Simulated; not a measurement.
# ZrC/YN/ZrC: conductance against the thickness of the layer, part 5 of 6

Wanted: T(E), the conductance and its decay constant for ZrC/YN/ZrC. Both electrodes are ZrC rock salt(111); the barrier is YN rock salt(111) (Y and Y faces). In the first transport cell, after relaxation, the nearest pair of electrode and barrier is C–Y at 2.27 Å, along the normal, at the lower face and C–Y at 2.27 Å, along the normal, at the upper one. All share a net of side 3.33 Å, which strains the lower electrode by +0.0 % and the barrier by -4.1 %, against typed lattice constants near PBE's. The first steps treat the bulk electrodes alone.

PBE DFT, plane waves, PAW files (the session's first sound run).

So far, transmission at the Fermi level (a spin, zone mean): step 4 (transmission over a wide range of energy) 0.0396; step 5 (conductance on a fine mesh, atomic planes in the barrier 5, gap between the …) 0.0349; step 6 (conductance, 37 atoms) 0.0204. Also conductance g0 crystal 1 (G₀): step 5 0.307; step 6 0.307.

### Step 7. Conductance on a fine mesh, atomic planes in the barrier 9, gap between the electrodes 15.79 Å

Level of this step: PBE DFT, plane waves, PAW files; ballistic transmission by layer matching between semi-infinite leads.

System of this step: ZrC/YN/ZrC. The cell holds 39 atoms: 16 C, 14 Zr, 5 Y and 4 N. Its edges and angles: a = 3.330 Å, b = 3.330 Å, c = 67.082 Å, α = 90.0°, β = 90.0°, γ = 120.0°. Regions: left electrode, 15 atoms (8 C and 7 Zr); barrier, 9 atoms (5 Y and 4 N); right electrode, 15 atoms (8 C and 7 Zr). Vacuum lies along c.

Barrier layers are added or taken out in the middle, and the relaxed faces stay.

Input file input.yaml:

```yaml
crystal:
  lattice:
    - [3.33, 0.0, 0.0]
    - [-1.665, 2.8838645946, 0.0]
    - [0.0, 0.0, 67.081617849]
  atoms:
    - { symbol: C, position: [0.66666667, 0.33333333, 0.1043504946] }
    - { symbol: Zr, position: [0.0, 0.0, 0.1246141343] }
    - { symbol: C, position: [0.33333333, 0.66666667, 0.144877774] }
    - { symbol: Zr, position: [0.66666667, 0.33333333, 0.1651414137] }
    - { symbol: C, position: [0.0, 0.0, 0.1854050534] }
    - { symbol: Zr, position: [0.33333333, 0.66666667, 0.2056686931] }
    - { symbol: C, position: [0.66666667, 0.33333333, 0.2259323328] }
    - { symbol: Zr, position: [0.0, 0.0, 0.2461959725] }
    - { symbol: C, position: [0.33333333, 0.66666667, 0.2664596122] }
    - { symbol: Zr, position: [0.66666667, 0.33333333, 0.2867232519] }
    - { symbol: C, position: [0.0, 0.0, 0.3069868916] }
    - { symbol: Zr, position: [0.33333333, 0.66666667, 0.3272505313] }
    - { symbol: C, position: [0.66666667, 0.33333333, 0.347514171] }
    - { symbol: Zr, position: [0.0, 0.0, 0.3677778107] }
    - { symbol: C, position: [0.33333333, 0.66666667, 0.3823315039] }
    - { symbol: "Y", position: [0.33333333, 0.66666667, 0.4162318108] }
    - { symbol: "N", position: [0.66666667, 0.33333333, 0.434854596] }
    - { symbol: "Y", position: [0.0, 0.0, 0.4582472343] }
    - { symbol: "N", position: [0.33333333, 0.66666667, 0.4791236077] }
    - { symbol: "Y", position: [0.66666667, 0.33333333, 0.4999999591] }
    - { symbol: "N", position: [0.0, 0.0, 0.5208763325] }
    - { symbol: "Y", position: [0.33333333, 0.66666667, 0.5417526839] }
    - { symbol: "N", position: [0.66666667, 0.33333333, 0.5651453337] }
    - { symbol: "Y", position: [0.0, 0.0, 0.5837680844] }
    - { symbol: C, position: [0.0, 0.0, 0.6176683523] }
    - { symbol: Zr, position: [0.33333333, 0.66666667, 0.6322221893] }
    - { symbol: C, position: [0.66666667, 0.33333333, 0.652485829] }
    - { symbol: Zr, position: [0.0, 0.0, 0.6727494687] }
    - { symbol: C, position: [0.33333333, 0.66666667, 0.6930131084] }
    - { symbol: Zr, position: [0.66666667, 0.33333333, 0.7132767481] }
    - { symbol: C, position: [0.0, 0.0, 0.7335403878] }
    - { symbol: Zr, position: [0.33333333, 0.66666667, 0.7538040275] }
    - { symbol: C, position: [0.66666667, 0.33333333, 0.7740676672] }
    - { symbol: Zr, position: [0.0, 0.0, 0.7943313069] }
    - { symbol: C, position: [0.33333333, 0.66666667, 0.8145949466] }
    - { symbol: Zr, position: [0.66666667, 0.33333333, 0.8348585863] }
    - { symbol: C, position: [0.0, 0.0, 0.855122226] }
    - { symbol: Zr, position: [0.33333333, 0.66666667, 0.8753858657] }
    - { symbol: C, position: [0.66666667, 0.33333333, 0.8956495054] }
kpoints:
  mp_grid: { grid: [12, 12, 1] }
scf:
  occupations: { method: fermi_dirac, width: 0.1 }
  max_iter: 150
hamiltonian:
  xc: pbe
output:
  transmission:
    kmesh: [30, 30]
    e_range: [-0.26, 0.27]
    de: 0.0375
    leads: [[6, 8], [31, 33]]
```

Started as:

```
$ dft run input.yaml --threads 4 --pin off --max-ram 10240MiB --backend cpu --events-out ev --progress --plain --runs-dir out
```

Numbers of over 12 decimals in the logs are rounded to 6 here.

Log:

```text
[...]
Crystal: 39 atoms, lattice volume = 644.203 Å³
Basis set: ecut = 420 eV, 12741 PW (Γ)
Bands: 193, of which v1, the nominal top of the filled ones, is band 154 counted from 1 (153 counted from 0)
Symmetry: 12 space group operations
[...]
k-points: 19 of 144
[...]
channels       : 3.000000e-1 a spin
[...]
slowest decay  : 0.0215 /Å at (0.4667, 0.0333)
[...]
filled         : 3.0 meV over the level at which it is neutral
    channels       : 3.000000e-1 a spin
[...]
slowest decay  : 0.0211 /Å at (0.4667, 0.0333)
  junction   : crystal 0 to crystal 1, 16.37 to 50.42 Å
    transmission   : 2.392479e-2 a spin
[...]
resistance     : 4.8569e-2 Ω µm² beyond half of each lead's own
[key lines of the parts left out:]
SCF converged after 11 iterations
Free energy (F): -83392.460371 eV
Fermi energy:    10.076666 eV
```

Elapsed: 3.4 min, on 4 threads of Arm Neoverse V2, shared host; peak memory 3.9 GiB.

G = 1.9e13 S/m² (1/G = 0.0526 Ω µm²), 1.2 times the step before of this kind, a change inside the error estimates. The largest error estimate is 263 %, from the leads' potential steps. In the worse lead the potential repeats within 56 meV, which the program flags as too much for a lead, so G carries that doubt.

### Step 8. Conductance, atomic planes in the barrier 11, gap between the electrodes 18.59 Å

System of this step: ZrC/YN/ZrC. The cell holds 41 atoms: 16 C, 14 Zr, 6 Y and 5 N. Its edges and angles: a = 3.330 Å, b = 3.330 Å, c = 69.882 Å, α = 90.0°, β = 90.0°, γ = 120.0°. Regions: left electrode, 15 atoms (8 C and 7 Zr); barrier, 11 atoms (6 Y and 5 N); right electrode, 15 atoms (8 C and 7 Zr). Vacuum lies along c.

Barrier layers are added or taken out in the middle, and the relaxed faces stay.

Input file input.yaml:

```yaml
crystal:
  lattice:
    - [3.33, 0.0, 0.0]
    - [-1.665, 2.8838645946, 0.0]
    - [0.0, 0.0, 69.8824581789]
  atoms:
    - { symbol: C, position: [0.66666667, 0.33333333, 0.1001681993] }
    - { symbol: Zr, position: [0.0, 0.0, 0.1196196864] }
    - { symbol: C, position: [0.33333333, 0.66666667, 0.1390711736] }
    - { symbol: Zr, position: [0.66666667, 0.33333333, 0.1585226607] }
    - { symbol: C, position: [0.0, 0.0, 0.1779741478] }
    - { symbol: Zr, position: [0.33333333, 0.66666667, 0.1974256349] }
    - { symbol: C, position: [0.66666667, 0.33333333, 0.216877122] }
    - { symbol: Zr, position: [0.0, 0.0, 0.2363286091] }
    - { symbol: C, position: [0.33333333, 0.66666667, 0.2557800962] }
    - { symbol: Zr, position: [0.66666667, 0.33333333, 0.2752315834] }
    - { symbol: C, position: [0.0, 0.0, 0.2946830705] }
    - { symbol: Zr, position: [0.33333333, 0.66666667, 0.3141345576] }
    - { symbol: C, position: [0.66666667, 0.33333333, 0.3335860447] }
    - { symbol: Zr, position: [0.0, 0.0, 0.3530375318] }
    - { symbol: C, position: [0.33333333, 0.66666667, 0.3670079231] }
    - { symbol: "Y", position: [0.33333333, 0.66666667, 0.3995495293] }
    - { symbol: "N", position: [0.66666667, 0.33333333, 0.4174259262] }
    - { symbol: "Y", position: [0.0, 0.0, 0.4398810038] }
    - { symbol: "N", position: [0.33333333, 0.66666667, 0.4599206667] }
    - { symbol: "Y", position: [0.66666667, 0.33333333, 0.4799603084] }
    - { symbol: "N", position: [0.0, 0.0, 0.4999999713] }
    - { symbol: "Y", position: [0.33333333, 0.66666667, 0.5200396131] }
    - { symbol: "N", position: [0.66666667, 0.33333333, 0.5400792759] }
    - { symbol: "Y", position: [0.0, 0.0, 0.5601189177] }
    - { symbol: "N", position: [0.33333333, 0.66666667, 0.5825740063] }
    - { symbol: "Y", position: [0.66666667, 0.33333333, 0.6004503702] }
    - { symbol: C, position: [0.66666667, 0.33333333, 0.6329919389] }
    - { symbol: Zr, position: [0.0, 0.0, 0.6469624682] }
    - { symbol: C, position: [0.33333333, 0.66666667, 0.6664139553] }
    - { symbol: Zr, position: [0.66666667, 0.33333333, 0.6858654424] }
    - { symbol: C, position: [0.0, 0.0, 0.7053169295] }
    - { symbol: Zr, position: [0.33333333, 0.66666667, 0.7247684166] }
    - { symbol: C, position: [0.66666667, 0.33333333, 0.7442199038] }
    - { symbol: Zr, position: [0.0, 0.0, 0.7636713909] }
    - { symbol: C, position: [0.33333333, 0.66666667, 0.783122878] }
    - { symbol: Zr, position: [0.66666667, 0.33333333, 0.8025743651] }
    - { symbol: C, position: [0.0, 0.0, 0.8220258522] }
    - { symbol: Zr, position: [0.33333333, 0.66666667, 0.8414773393] }
    - { symbol: C, position: [0.66666667, 0.33333333, 0.8609288264] }
    - { symbol: Zr, position: [0.0, 0.0, 0.8803803136] }
    - { symbol: C, position: [0.33333333, 0.66666667, 0.8998318007] }
kpoints:
  mp_grid: { grid: [12, 12, 1] }
scf:
  occupations: { method: fermi_dirac, width: 0.1 }
  max_iter: 150
hamiltonian:
  xc: pbe
output:
  transmission:
    kmesh: [30, 30]
    e_range: [-0.26, 0.27]
    de: 0.0375
    leads: [[6, 8], [33, 35]]
```

Log:

```text
[...]
Crystal: 41 atoms, lattice volume = 671.100 Å³
Basis set: ecut = 420 eV, 13313 PW (Γ)
Bands: 203, of which v1, the nominal top of the filled ones, is band 162 counted from 1 (161 counted from 0)
Symmetry: 12 space group operations
[...]
k-points: 19 of 144
[...]
channels       : 3.000000e-1 a spin
[...]
slowest decay  : 0.0214 /Å at (0.4667, 0.0333)
[...]
filled         : 2.9 meV over the level at which it is neutral
    channels       : 3.000000e-1 a spin
[...]
slowest decay  : 0.0210 /Å at (0.4667, 0.0333)
  junction   : crystal 0 to crystal 1, 16.37 to 53.22 Å
    transmission   : 2.522163e-2 a spin
[...]
resistance     : 3.4459e-2 Ω µm² beyond half of each lead's own
[key lines of the parts left out:]
SCF converged after 10 iterations
Free energy (F): -87628.400303 eV
Fermi energy:    10.217323 eV
```

Elapsed: 3.6 min, on 4 threads; peak memory 4.2 GiB; 13 min of CPU time.

G = 2.6e13 S/m² (1/G = 0.0385 Ω µm²), 1.4 times the step before of this kind, a change inside the error estimates. The largest error estimate is 308 %, from the leads' potential steps. In the worse lead the potential repeats within 56 meV, which the program flags as too much for a lead, so G carries that doubt.

### Step 9. The series together

Times are for 4 threads of Arm Neoverse V2, shared host. The runs compared:

```csv
no.,gap between the electrodes (Å),junction conductance (S/m²),resistance-area product beyond the leads (Ω um²),time,memory (GiB)
1,10.19,2.62e13,0.03414,2.6 min,3.3
2,12.99,1.60e13,0.05832,2.9 min,3.6
3,15.79,1.90e13,0.04857,3.4 min,3.9
4,18.59,2.60e13,0.03446,3.6 min,4.2
```

The runs together. Transmission, zone mean against energy, zero at the Fermi level:

```
energy (eV)    10.19    12.99    15.79    18.59
     -0.260  0.00219   9.6e-4  0.00239  0.00122
     -0.223  0.00374  0.00168  0.00219  0.00120
     -0.185   0.0269   0.0202   0.0172  0.00501
     -0.147   0.0285   0.0217   0.0132   0.0121
     -0.110   0.0317   0.0264   0.0204   0.0159
     -0.072   0.0240   0.0162   0.0263   0.0260
     -0.035   0.0215   0.0110   0.0185   0.0399
      0.003   0.0349   0.0204   0.0239   0.0252
      0.040   0.0528   0.0252   0.0284   0.0417
      0.077   0.0412   0.0412   0.0177   0.0362
      0.115   0.0313   0.0277   0.0263   0.0390
      0.152   0.0458   0.0439   0.0620   0.0699
      0.190   0.0243   0.0129   0.0296   0.0532
      0.228   0.0312  0.00933   0.0292   0.0657
      0.265   0.0220   0.0203   0.0384   0.0856
```

### Step 10. Decay with thickness

This step: Fit of the logarithm of the conductance against the barrier's thickness, from PBE DFT, plane waves, PAW files.

No new run: the logarithm is fitted against the thickness.

This step gave:

```yaml
decay_constant_of_the_conductance: -0.01 Å⁻¹
r_m_s_misfit_of_ln_g: 0.21
```

From the end points alone, β = ln(2.62e+13 / 2.6e+13) / 8.40 Å = 0.01 / 8.40 Å = 0.00 Å⁻¹. One end point carries an error estimate of 308 %; a factor of 4.1 on it would move β by 0.17 Å⁻¹.

(Continued in part 6 of 6.)

[Logs are printed without paths, hosts, clocks, repeated set-up lines and the standing remarks that a program may print on its own settings, such as how far it seeks lower states.]

[Hosts, paths, dates, database ids (printed as entryN), source tags and the programs' standing remarks are cut or masked in the printed files.]
